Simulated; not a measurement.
# Pd(100) / 5.0 Å vacuum / Rh(100) under bias

How does Pd(100) / 5.0 Å vacuum / Rh(100) conduct as the bias rises, and where does the voltage fall?

Program: an electronic-structure code. Level of theory: plane-wave DFT, PBE, PAW files; density and current solved under bias between two reservoirs (Landauer), atoms on ideal sites; PAW set soft_1. Results are calculated unless marked as measured.

## (1) The starting structure

The cell holds 27 atoms: 13 Pd and 14 Rh. Its edges and angles: a = 2.751 Å, b = 2.751 Å, c = 65.969 Å, α = 90.0°, β = 90.0°, γ = 90.0°. It derives from Pd and Rh. Regions: left lead, 13 atoms (13 Pd); right lead, 14 atoms (14 Rh). Vacuum lies along c.

## (2) Current against voltage

The density is solved on a 7×7 mesh with one point along the slab's normal, since vacuum closes the cell; the transmission takes a finer 20×20 mesh, because tunnelling weighs small parts of the zone. The current is taken at 300 K, and the energy step of 0.036 eV resolves that Fermi function; the density is filled with the wider smearing of 0.1 eV, which the coarser mesh needs. The outer part of each lead acts as a reservoir. Both signs of the bias are run because the two electrodes differ.

Contents of input.yaml:

```yaml
crystal:
  lattice:
    - [2.7505039575, 0.0, 0.0]
    - [0.0, 2.7505039575, 0.0]
    - [0.0, 0.0, 65.9692530326]
  atoms:
    - { symbol: Pd, position: [0.0, 0.0, 0.1061100388] }
    - { symbol: Pd, position: [0.5, 0.5, 0.1355919552] }
    - { symbol: Pd, position: [0.0, 0.0, 0.1650738715] }
    - { symbol: Pd, position: [0.5, 0.5, 0.1945557879] }
    - { symbol: Pd, position: [0.0, 0.0, 0.2240377042] }
    - { symbol: Pd, position: [0.5, 0.5, 0.2535196206] }
    - { symbol: Pd, position: [0.0, 0.0, 0.283001537] }
    - { symbol: Pd, position: [0.5, 0.5, 0.3124834533] }
    - { symbol: Pd, position: [0.0, 0.0, 0.3419653697] }
    - { symbol: Pd, position: [0.5, 0.5, 0.371447286] }
    - { symbol: Pd, position: [0.0, 0.0, 0.4009292024] }
    - { symbol: Pd, position: [0.5, 0.5, 0.4304111187] }
    - { symbol: Pd, position: [0.0, 0.0, 0.4598930351] }
    - { symbol: Rh, position: [0.0, 0.0, 0.53568592] }
    - { symbol: Rh, position: [0.5, 0.5, 0.563240077] }
    - { symbol: Rh, position: [0.0, 0.0, 0.590794234] }
    - { symbol: Rh, position: [0.5, 0.5, 0.618348391] }
    - { symbol: Rh, position: [0.0, 0.0, 0.645902548] }
    - { symbol: Rh, position: [0.5, 0.5, 0.673456705] }
    - { symbol: Rh, position: [0.0, 0.0, 0.7010108621] }
    - { symbol: Rh, position: [0.5, 0.5, 0.7285650191] }
    - { symbol: Rh, position: [0.0, 0.0, 0.7561191761] }
    - { symbol: Rh, position: [0.5, 0.5, 0.7836733331] }
    - { symbol: Rh, position: [0.0, 0.0, 0.8112274901] }
    - { symbol: Rh, position: [0.5, 0.5, 0.8387816471] }
    - { symbol: Rh, position: [0.0, 0.0, 0.8663358042] }
    - { symbol: Rh, position: [0.5, 0.5, 0.8938899612] }
kpoints:
  mp_grid: { grid: [7, 7, 1] }
hamiltonian:
  xc: pbe
  pseudopotentials: { kind: paw, paw: { folder: soft_1 } }
scf:
  occupations: { method: fermi_dirac, width: 0.1 }
  max_iter: 80
output:
  current_voltage:
    leads: [[5, 7], [19, 21]]
    bias: [0.3, -0.3, 0.6, -0.6]
    kmesh: [20, 20]
    de: 0.036
    electrode_ends: [12, 13]
  write_potential: true
  write_density: true
  volumetric_format: npy
  elf: true
```

The run is started by

```console
$ dft run input.yaml --threads 4 --pin off --max-ram 15360MiB --backend cpu --events-out ev --progress --plain --runs-dir out
```

Numbers of over 12 decimals in the logs are rounded to 6 here.

Log:

```text
Engine: dft, aarch64-unknown-linux-gnu
Pseudopotentials: kind: paw
Pseudopotential: Pd, paw, valence charge 18, recommended cutoff 420 eV (normal), soft_1/Pd.paw
Pseudopotential: Rh, paw, valence charge 17, recommended cutoff 420 eV (normal), soft_1/Rh.paw
Functional definition: PBE
  parameter kappa = 0.804
  parameter beta = 0.066725
  exchange = pbe_x(kappa = kappa, mu = beta*pi^2/3)
  correlation = pbe_c(beta = beta)
Crystal: 27 atoms, lattice volume = 499.075 Å³
Basis set: ecut = 420 eV, 9945 PW (Γ)
Bands: 284, of which v1, the nominal top of the filled ones, is band 236 counted from 1 (235 counted from 0)
Symmetry: 8 space group operations
Space group: P4mm (ITA 99), of the structure as read, at distance tolerance 7.9e-5 Å
k-points: 10 of 49
Non-local potential: Pd, projectors of the file, l = 0: 2, l = 1: 2, l = 2: 2, l = 3: 1
Non-local potential: Rh, projectors of the file, l = 0: 3, l = 1: 2, l = 2: 2, l = 3: 1
PAW form: soft (Blöchl's): semilocal exchange-correlation on the pseudo side does not see the compensation charge
PAW one-centre angular grid: Pd, 590 points (default); XC on 64 Gauss nodes
PAW one-centre angular grid: Rh, 590 points (default); XC on 64 Gauss nodes
Initial wavefunctions: pseudopotential atomic-orbital guess
Functional: x = pbe(κ = 0.804, μ = 0.219515), c = pbe(β = 0.066725)
SCF iter   1: F=—  HF=-180358.177771 eV  |F-HF|=—  |Δ(HF+E_count)|=         —  Δρ=2.71e-1  dr2=6.49e4  ethr=3.10e-3  ⟨swp⟩=6.0  Hψ=11218  notcnv=0  defer=59
preconditioner: auto → LDOS  [metal: Δε(μ)=0.017 eV  Ē_g=7.285 eV  σ=0.100 eV  W_gap=0.04  n_scr=180 (ndim 8)  ℏωp=26.6 eV  f_vac=0.209  D(μ)=26.53/eV (n_scr^D=244)  β→1.0]
SCF iter   2: F=—  HF=-180391.499207 eV  |F-HF|=—  |Δ(HF+E_count)|=    3.33e1  Δρ=2.47e-1  dr2=4.59e4  ethr=3.10e-3  ⟨swp⟩=3.1  Hψ=7554  notcnv=0  defer=154
SCF iter   3: F=—  HF=-180309.877624 eV  |F-HF|=—  |Δ(HF+E_count)|=    8.16e1  Δρ=1.15e-1  dr2=1.27e4  ethr=3.10e-3  ⟨swp⟩=3.6  Hψ=7146  notcnv=0  defer=137
SCF iter   4: F=—  HF=-180291.151481 eV  |F-HF|=—  |Δ(HF+E_count)|=    1.87e1  Δρ=6.73e-2  dr2=4.42e3  ethr=3.10e-3  ⟨swp⟩=2.2  Hψ=4630  notcnv=0  defer=166
SCF iter   5: F=—  HF=-180286.104322 eV  |F-HF|=—  |Δ(HF+E_count)|=    5.05e0  Δρ=3.27e-2  dr2=7.73e2  ethr=3.10e-3  ⟨swp⟩=2.1  Hψ=3396  notcnv=0  defer=185
SCF iter   6: F=—  HF=-180285.722566 eV  |F-HF|=—  |Δ(HF+E_count)|=   3.82e-1  Δρ=7.42e-3  dr2=2.93e1  ethr=3.10e-3  ⟨swp⟩=1.3  Hψ=2790  notcnv=0  defer=183
SCF iter   7: F=—  HF=-180285.762422 eV  |F-HF|=—  |Δ(HF+E_count)|=   3.99e-2  Δρ=1.11e-2  dr2=1.26e2  ethr=3.10e-3  ⟨swp⟩=1.4  Hψ=3154  notcnv=0  defer=183  recentre
SCF iter   8: F=—  HF=-180285.708742 eV  |F-HF|=—  |Δ(HF+E_count)|=   5.37e-2  Δρ=1.25e-3  dr2=9.34e-1  ethr=3.10e-3  ⟨swp⟩=1.4  Hψ=2662  notcnv=0  defer=183
SCF iter   9: F=—  HF=-180285.684377 eV  |F-HF|=—  |Δ(HF+E_count)|=   2.44e-2  Δρ=1.30e-3  dr2=1.46e0  ethr=1.98e-4  ⟨swp⟩=2.2  Hψ=3930  notcnv=0  defer=184
SCF iter  10: F=—  HF=-180285.683580 eV  |F-HF|=—  |Δ(HF+E_count)|=   7.96e-4  Δρ=5.54e-4  dr2=1.98e-1  ethr=1.98e-4  ⟨swp⟩=1.6  Hψ=3042  notcnv=0  defer=184
SCF iter  11: F=—  HF=-180285.683013 eV  |F-HF|=—  |Δ(HF+E_count)|=   5.67e-4  Δρ=5.81e-4  dr2=3.38e-1  ethr=4.20e-5  ⟨swp⟩=1.7  Hψ=3058  notcnv=0  defer=184
SCF iter  12: F=—  HF=-180285.682835 eV  |F-HF|=—  |Δ(HF+E_count)|=   1.79e-4  Δρ=1.02e-4  dr2=3.75e-3  ethr=4.20e-5  ⟨swp⟩=1.3  Hψ=2684  notcnv=0  defer=184
SCF iter  13: F=—  HF=-180285.682755 eV  |F-HF|=—  |Δ(HF+E_count)|=   7.97e-5  Δρ=5.69e-5  dr2=3.87e-4  ethr=7.93e-7  ⟨swp⟩=1.5  Hψ=3358  notcnv=0  defer=184
SCF iter  14: F=—  HF=-180285.682771 eV  |F-HF|=—  |Δ(HF+E_count)|=   1.55e-5  Δρ=2.41e-5  dr2=6.10e-5  ethr=8.19e-8  ⟨swp⟩=1.1  Hψ=2648  notcnv=0  defer=184
SCF iter  15: F=—  HF=-180285.682109 eV  |F-HF|=—  |Δ(HF+E_count)|=   6.62e-4  Δρ=5.09e-6  dr2=7.67e-7  ethr=1.29e-8  ⟨swp⟩=1.1  Hψ=2799  notcnv=0  defer=184
SCF iter  16: F=—  HF=-180285.682109 eV  |F-HF|=—  |Δ(HF+E_count)|=   1.94e-7  Δρ=2.93e-6  dr2=1.55e-7  ethr=1.63e-10  ⟨swp⟩=2.0  Hψ=3991  notcnv=0  defer=184
SCF iter  17: F=-180285.682109 eV  HF=-180285.682109 eV  |F-HF|=4.65e-8  |Δ(HF+E_count)|=   7.19e-9  Δρ=2.02e-6  dr2=4.92e-8  ethr=2.12e-11  ⟨swp⟩=12.1  Hψ=9170  notcnv=0
SCF 1 converged in 17 iterations: F = -180285.682109 eV  dr2 = 4.92e-8
  greatest PAW one-centre occupation: 1.000 electrons in one spin orbital (limit 2), on the Rh atom at site 14 (counted from 0), in its partial waves of l = 0
bias +0 V, iteration  1: dr2 2.84e-1 eV, mean Fermi level 15.0426 eV
bias +0 V, iteration  2: dr2 8.07e-3 eV, mean Fermi level 15.0443 eV
bias +0 V, iteration  3: dr2 4.73e-3 eV, mean Fermi level 15.0434 eV
bias +0 V, iteration  4: dr2 8.42e-4 eV, mean Fermi level 15.0440 eV
bias +0 V, iteration  5: dr2 2.01e-4 eV, mean Fermi level 15.0444 eV
bias +0 V, iteration  6: dr2 3.05e-5 eV, mean Fermi level 15.0443 eV
bias +0 V, iteration  7: dr2 1.04e-5 eV, mean Fermi level 15.0442 eV
bias +0 V, iteration  8: dr2 1.39e-6 eV, mean Fermi level 15.0442 eV
bias +0 V, iteration  9: dr2 3.17e-7 eV, mean Fermi level 15.0442 eV
bias +0 V, iteration 10: dr2 1.57e-7 eV, mean Fermi level 15.0442 eV
bias +0 V, iteration 11: dr2 2.04e-8 eV, mean Fermi level 15.0442 eV
bias +0.3 V, iteration  1: dr2 7.84e2 eV, mean Fermi level 15.0336 eV
bias +0.3 V, iteration  2: dr2 5.14e1 eV, mean Fermi level 15.0405 eV
bias +0.3 V, iteration  3: dr2 5.31e-1 eV, mean Fermi level 15.0449 eV
bias +0.3 V, iteration  4: dr2 2.40e-2 eV, mean Fermi level 15.0455 eV
bias +0.3 V, iteration  5: dr2 1.09e-3 eV, mean Fermi level 15.0453 eV
bias +0.3 V, iteration  6: dr2 1.79e-4 eV, mean Fermi level 15.0453 eV
bias +0.3 V, iteration  7: dr2 9.64e-6 eV, mean Fermi level 15.0452 eV
bias +0.3 V, iteration  8: dr2 1.01e-5 eV, mean Fermi level 15.0452 eV
bias +0.3 V, iteration  9: dr2 9.22e-7 eV, mean Fermi level 15.0452 eV
bias +0.3 V, iteration 10: dr2 3.01e-7 eV, mean Fermi level 15.0452 eV
bias +0.3 V, iteration 11: dr2 7.00e-8 eV, mean Fermi level 15.0452 eV
bias -0.3 V, iteration  1: dr2 1.02e-2 eV, mean Fermi level 15.0437 eV
bias -0.3 V, iteration  2: dr2 5.57e-4 eV, mean Fermi level 15.0431 eV
bias -0.3 V, iteration  3: dr2 3.59e-5 eV, mean Fermi level 15.0431 eV
bias -0.3 V, iteration  4: dr2 5.27e-6 eV, mean Fermi level 15.0430 eV
bias -0.3 V, iteration  5: dr2 9.52e-7 eV, mean Fermi level 15.0430 eV
bias -0.3 V, iteration  6: dr2 1.34e-7 eV, mean Fermi level 15.0430 eV
bias -0.3 V, iteration  7: dr2 8.99e-9 eV, mean Fermi level 15.0430 eV
bias +0.6 V, iteration  1: dr2 3.68e-2 eV, mean Fermi level 15.0474 eV
bias +0.6 V, iteration  2: dr2 6.53e-3 eV, mean Fermi level 15.0468 eV
bias +0.6 V, iteration  3: dr2 3.98e-4 eV, mean Fermi level 15.0464 eV
bias +0.6 V, iteration  4: dr2 2.15e-5 eV, mean Fermi level 15.0463 eV
bias +0.6 V, iteration  5: dr2 6.61e-6 eV, mean Fermi level 15.0463 eV
bias +0.6 V, iteration  6: dr2 1.62e-6 eV, mean Fermi level 15.0463 eV
bias +0.6 V, iteration  7: dr2 3.59e-7 eV, mean Fermi level 15.0463 eV
bias +0.6 V, iteration  8: dr2 6.30e-8 eV, mean Fermi level 15.0463 eV
bias -0.6 V, iteration  1: dr2 9.42e-2 eV, mean Fermi level 15.0439 eV
bias -0.6 V, iteration  2: dr2 5.78e-2 eV, mean Fermi level 15.0427 eV
bias -0.6 V, iteration  3: dr2 2.42e-2 eV, mean Fermi level 15.0430 eV
bias -0.6 V, iteration  4: dr2 4.13e-3 eV, mean Fermi level 15.0430 eV
bias -0.6 V, iteration  5: dr2 3.54e-4 eV, mean Fermi level 15.0428 eV
bias -0.6 V, iteration  6: dr2 2.52e-5 eV, mean Fermi level 15.0427 eV
bias -0.6 V, iteration  7: dr2 3.00e-5 eV, mean Fermi level 15.0427 eV
bias -0.6 V, iteration  8: dr2 4.25e-7 eV, mean Fermi level 15.0427 eV
bias -0.6 V, iteration  9: dr2 4.28e-7 eV, mean Fermi level 15.0427 eV
bias -0.6 V, iteration 10: dr2 4.10e-8 eV, mean Fermi level 15.0427 eV
transmission: 278 of 2772 steps passed
transmission: 559 of 2772 steps passed
[...]
transmission: 2772 of 2772 steps passed
WARN: The output density's exchange-correlation potential varies sharply where the density is thin. Do not read a vacuum level from v_tot or v_xc, or from such a field of the output density. On a cell that repeats whose density bears no net charge and no dipole along the vacuum's axis use v_es (v_loc + v_h of the components); under efield.dipole_correction with no amplitude use v_es + v_field, which holds any externa [...]
SCF converged after 17 iterations
Free energy (F): -180285.682109 eV
Harris-Foulkes:  -180285.682109 eV  (|F-HF|=4.65e-8)
Internal energy: -180284.199149 eV  (E = F + TS)
E sigma→0 (E₀):  -180284.940629 eV
Entropy (-TS):   -1.482960 eV (-54.924 meV/atom)
Fermi energy:    15.039772 eV
--- Per-component energies (eV) ---
  E_band       = -5792.739835
  E_kinetic    = 13355.668328
  E_local      = -849085.665866  (includes V_loc(G=0)·N_el)
  E_nonlocal   = 8999.384282
  E_hartree    = 418175.931141
  E_xc         = -4622.991357
  E_vxc        = -5818.461403  (∫ρ·V_xc dr)
  E_paw        = -99990.387388  (= ΣΔE_a)
  E_vpaw       = -9595.504108  (= ΣTr[D̂ρ^β])
  E_aug_tail   = 0.004030  (compensation charges beyond the density's cutoff)
  E_ewald      = 332883.857682
  E_smearing   = -1.482960  (= −TS)
  E_closure    = 0.000000  (closes the sum)
  Σ components = -180285.682109   (vs F -180285.682109, Δ=0.00e0)
--- Band table (eV; the first three rows and the last of 10) ---
  k-point 0: bands = [... 232 lower, 14.6736, 14.6972, 14.7685, 14.7751, 14.7751, 14.8146, 14.9034, 14.9538, ... 44 higher]
  k-point 1: bands = [... 232 lower, 14.4730, 14.4786, 14.4848, 14.5460, 14.6141, 14.6371, 14.6723, 14.6877, ... 44 higher]
  k-point 2: bands = [... 232 lower, 14.5830, 14.6290, 14.6854, 14.6937, 14.7671, 14.7738, 14.8011, 14.8255, ... 44 higher]
  k-point 9: bands = [... 232 lower, 15.4639, 15.4710, 15.4716, 15.4868, 15.5219, 15.5949, 15.6951, 15.7449, ... 44 higher]
--- Current–voltage curve ---
  leads      : [5, 7] from 7.00 to 30.34 and [19, 21] from 35.34 to 58.97 Å, reservoirs outside 21.85 and 43.93
  electrodes : end at 30.34 and 35.34 Å
  density    : 320 bands, filled at a thermal energy of 1.000e-1 eV; current at 300 K
  bias (V)   current (A)   every other point   every other energy   edges, levels   drop (V)   electrons moved   misfit (meV)   iterations
        +0      0.0000e0            0.0000e0             0.0000e0        0.0000e0     +0.000            0.00e0           40.8   11
      +0.3     1.9572e-6           1.9833e-6            1.9585e-6       2.9139e-8     +0.293           5.08e-3           41.4   11
      -0.3    -1.8640e-6          -1.7865e-6           -1.8651e-6       4.8386e-9     -0.293          -4.92e-3           41.4   7
      +0.6     4.1611e-6           4.1147e-6            4.1779e-6       4.3637e-8     +0.584           1.01e-2           41.7   8
      -0.6    -3.8144e-6          -3.6816e-6           -3.8242e-6       1.0036e-8     -0.584          -9.72e-3           41.6   10
  At 0 V the conductance is 6.0055e-6 S, 7.9382e13 S/m².
```

The job ended after 35 min (4 threads of Arm Neoverse V1, shared host; peak memory 4.1 GiB).

Reading the cycles: dr2 is the Hartree energy of the density residual (eV), the measure of convergence; HF is the Harris–Foulkes estimate of the energy, which meets the free energy F at convergence.

This step gave:

```yaml
free_energy: -180285.6821 eV
energy_at_zero_smearing: -180284.9406 eV
fermi_energy: 15.04 eV
conductance_at_0_v: 7.94e13 S/m²
conductance_at_0_v_per_cell: 0.07751 G₀
current_at_0p3_v: 1.96e-6 A
voltage_drop_at_0p3_v: 0.2929 V
current_at_minus_0p3_v: -1.86e-6 A
voltage_drop_at_minus_0p3_v: -0.2927 V
current_at_0p6_v: 4.16e-6 A
voltage_drop_at_0p6_v: 0.5842 V
current_at_minus_0p6_v: -3.81e-6 A
voltage_drop_at_minus_0p6_v: -0.5836 V
cell_area: 7.565 Å²
i_v_at_the_lowest_positive_bias_per_cell: 0.08420 G₀
```

Cell area 7.565 Å². Current through one cell, I against bias:

| bias (V) | current through one cell, I (μA) |
| --- | --- |
| -0.600 | -3.81 |
| -0.300 | -1.86 |
| 0.000 | 0 |
| 0.300 | 1.96 |
| 0.600 | 4.16 |

Curves for up to five of the biases; the window between the two Fermi levels is ±V/2. Transmission per spin, zone mean against energy, zero at the mean Fermi level; read off at these points:

| energy (eV) | 0 V | 0.3 V | -0.3 V | 0.6 V | -0.6 V |
| --- | --- | --- | --- | --- | --- |
| -0.576 | - | - | - | 0.101 | 0.0873 |
| -0.540 | - | - | - | 0.104 | 0.0938 |
| -0.468 | - | - | - | 0.111 | 0.0977 |
| -0.432 | - | 0.109 | 0.107 | 0.103 | 0.105 |
| -0.396 | - | 0.101 | 0.105 | 0.110 | 0.0954 |
| -0.360 | - | 0.107 | 0.0947 | 0.106 | 0.0996 |
| -0.288 | 0.0950 | 0.102 | 0.0999 | 0.106 | 0.0936 |
| -0.252 | 0.0970 | 0.109 | 0.0927 | 0.119 | 0.0914 |
| -0.216 | 0.0902 | 0.108 | 0.0833 | 0.106 | 0.0829 |
| -0.144 | 0.0983 | 0.0970 | 0.0785 | 0.103 | 0.0884 |
| -0.108 | 0.0834 | 0.104 | 0.0787 | 0.1000 | 0.0776 |
| -0.072 | 0.0831 | 0.0878 | 0.0776 | 0.0954 | 0.0787 |
| -0.036 | 0.0814 | 0.0832 | 0.0814 | 0.0903 | 0.0803 |
| 0.000 | 0.0713 | 0.0882 | 0.0861 | 0.0892 | 0.0782 |
| 0.036 | 0.0805 | 0.0806 | 0.0792 | 0.0909 | 0.0765 |
| 0.072 | 0.0731 | 0.0757 | 0.0706 | 0.0819 | 0.0766 |
| 0.108 | 0.0730 | 0.0728 | 0.0796 | 0.0802 | 0.0824 |
| 0.144 | 0.0763 | 0.0697 | 0.0756 | 0.0816 | 0.0830 |
| 0.216 | 0.0700 | 0.0676 | 0.0734 | 0.0760 | 0.0788 |
| 0.252 | 0.0712 | 0.0682 | 0.0732 | 0.0679 | 0.0792 |
| 0.288 | 0.0700 | 0.0692 | 0.0774 | 0.0678 | 0.0771 |
| 0.360 | - | 0.0689 | 0.0722 | 0.0689 | 0.0755 |
| 0.396 | - | 0.0639 | 0.0719 | 0.0672 | 0.0762 |
| 0.432 | - | 0.0681 | 0.0722 | 0.0698 | 0.0805 |
| 0.468 | - | - | - | 0.0660 | 0.0750 |
| 0.540 | - | - | - | 0.0690 | 0.0757 |
| 0.576 | - | - | - | 0.0689 | 0.0751 |

Table of open channels of the leads at 0 V, zone mean by energy, zero at the Fermi level:

| energy (eV) | channels left | channels right |
| --- | --- | --- |
| -0.288 | 2.31 | 2.06 |
| -0.252 | 2.32 | 2.19 |
| -0.216 | 2.43 | 2.16 |
| -0.180 | 2.49 | 2.15 |
| -0.144 | 2.38 | 2.13 |
| -0.108 | 2.11 | 2.21 |
| -0.072 | 1.86 | 2.33 |
| -0.036 | 1.59 | 2.35 |
| 0.000 | 1.40 | 2.23 |
| 0.036 | 1.23 | 2.32 |
| 0.072 | 1.13 | 2.37 |
| 0.108 | 1.08 | 2.33 |
| 0.144 | 0.922 | 2.3 |
| 0.180 | 0.902 | 2.45 |
| 0.216 | 0.912 | 2.55 |
| 0.252 | 0.723 | 2.58 |
| 0.288 | 0.623 | 2.65 |

Hartree potential energy less that at 0 V, planar mean against z:

| z (Å) | 0.3 V (eV) | -0.3 V (eV) | 0.6 V (eV) | -0.6 V (eV) |
| --- | --- | --- | --- | --- |
| 0.0 | 0.00142 | 0.0022 | 0.00199 | 0.00444 |
| 2.5 | 0.0705 | -0.0670 | 0.140 | -0.134 |
| 5.0 | 0.136 | -0.134 | 0.272 | -0.268 |
| 7.5 | 0.150 | -0.152 | 0.301 | -0.301 |
| 10.0 | 0.151 | -0.151 | 0.301 | -0.301 |
| 12.5 | 0.150 | -0.150 | 0.301 | -0.300 |
| 15.0 | 0.150 | -0.150 | 0.300 | -0.299 |
| 17.5 | 0.148 | -0.148 | 0.295 | -0.295 |
| 20.0 | 0.147 | -0.148 | 0.294 | -0.295 |
| 22.5 | 0.149 | -0.149 | 0.296 | -0.298 |
| 25.0 | 0.148 | -0.148 | 0.295 | -0.296 |
| 27.5 | 0.147 | -0.147 | 0.293 | -0.294 |
| 30.0 | 0.145 | -0.146 | 0.291 | -0.294 |
| 32.5 | 0.0334 | -0.0320 | 0.0658 | -0.0682 |
| 35.0 | -0.147 | 0.144 | -0.293 | 0.290 |
| 37.5 | -0.145 | 0.141 | -0.289 | 0.282 |
| 40.0 | -0.145 | 0.143 | -0.288 | 0.283 |
| 42.5 | -0.146 | 0.145 | -0.291 | 0.289 |
| 45.0 | -0.145 | 0.145 | -0.289 | 0.289 |
| 47.5 | -0.146 | 0.146 | -0.291 | 0.292 |
| 50.0 | -0.148 | 0.147 | -0.295 | 0.295 |
| 52.5 | -0.147 | 0.148 | -0.295 | 0.296 |
| 55.0 | -0.149 | 0.148 | -0.297 | 0.298 |
| 57.5 | -0.149 | 0.149 | -0.299 | 0.298 |
| 60.0 | -0.148 | 0.149 | -0.297 | 0.300 |
| 62.5 | -0.0944 | 0.0978 | -0.190 | 0.196 |
| 65.0 | -0.0254 | 0.0290 | -0.0516 | 0.0582 |

ELF in the ca plane at fractional y = 0.000, with atoms of Pd and Rh within 0.2 Å of it. It is the smooth field of the valence electrons, not physical close to the nuclei.

Ten even steps from '0' (0.01) to '9' (0.75), each cell a mean:
```
22453353211235434531000012379985222236998522
22345542222224555421000011247753222324675322
22234322222222333221000011234432333332343233
22222222222222222211000012233323333333333333
22223222222222232211000011233323333333232333
22245532222223444321000011235643322333554333
22454453221224545531000011368874222235887422
22552354211235423531000012489986222237999622
```
Columns run along c (16.0 Å, from fractional 0.38 to 0.62 of the cell), rows up along a (2.8 Å). Atoms in or near the plane, at fractional coordinates: Pd at (0.40, 0.00), Pd at (0.46, 0.00), Rh at (0.54, 0.00), Rh at (0.59, 0.00).

(Continued in part 2 of 2.)

[Logs are printed without paths, hosts, clocks, repeated set-up lines and the standing remarks that a program may print on its own settings, such as how far it seeks lower states.]

[Hosts, paths, dates, database ids (printed as entryN), source tags and the programs' standing remarks are cut or masked in the printed files.]
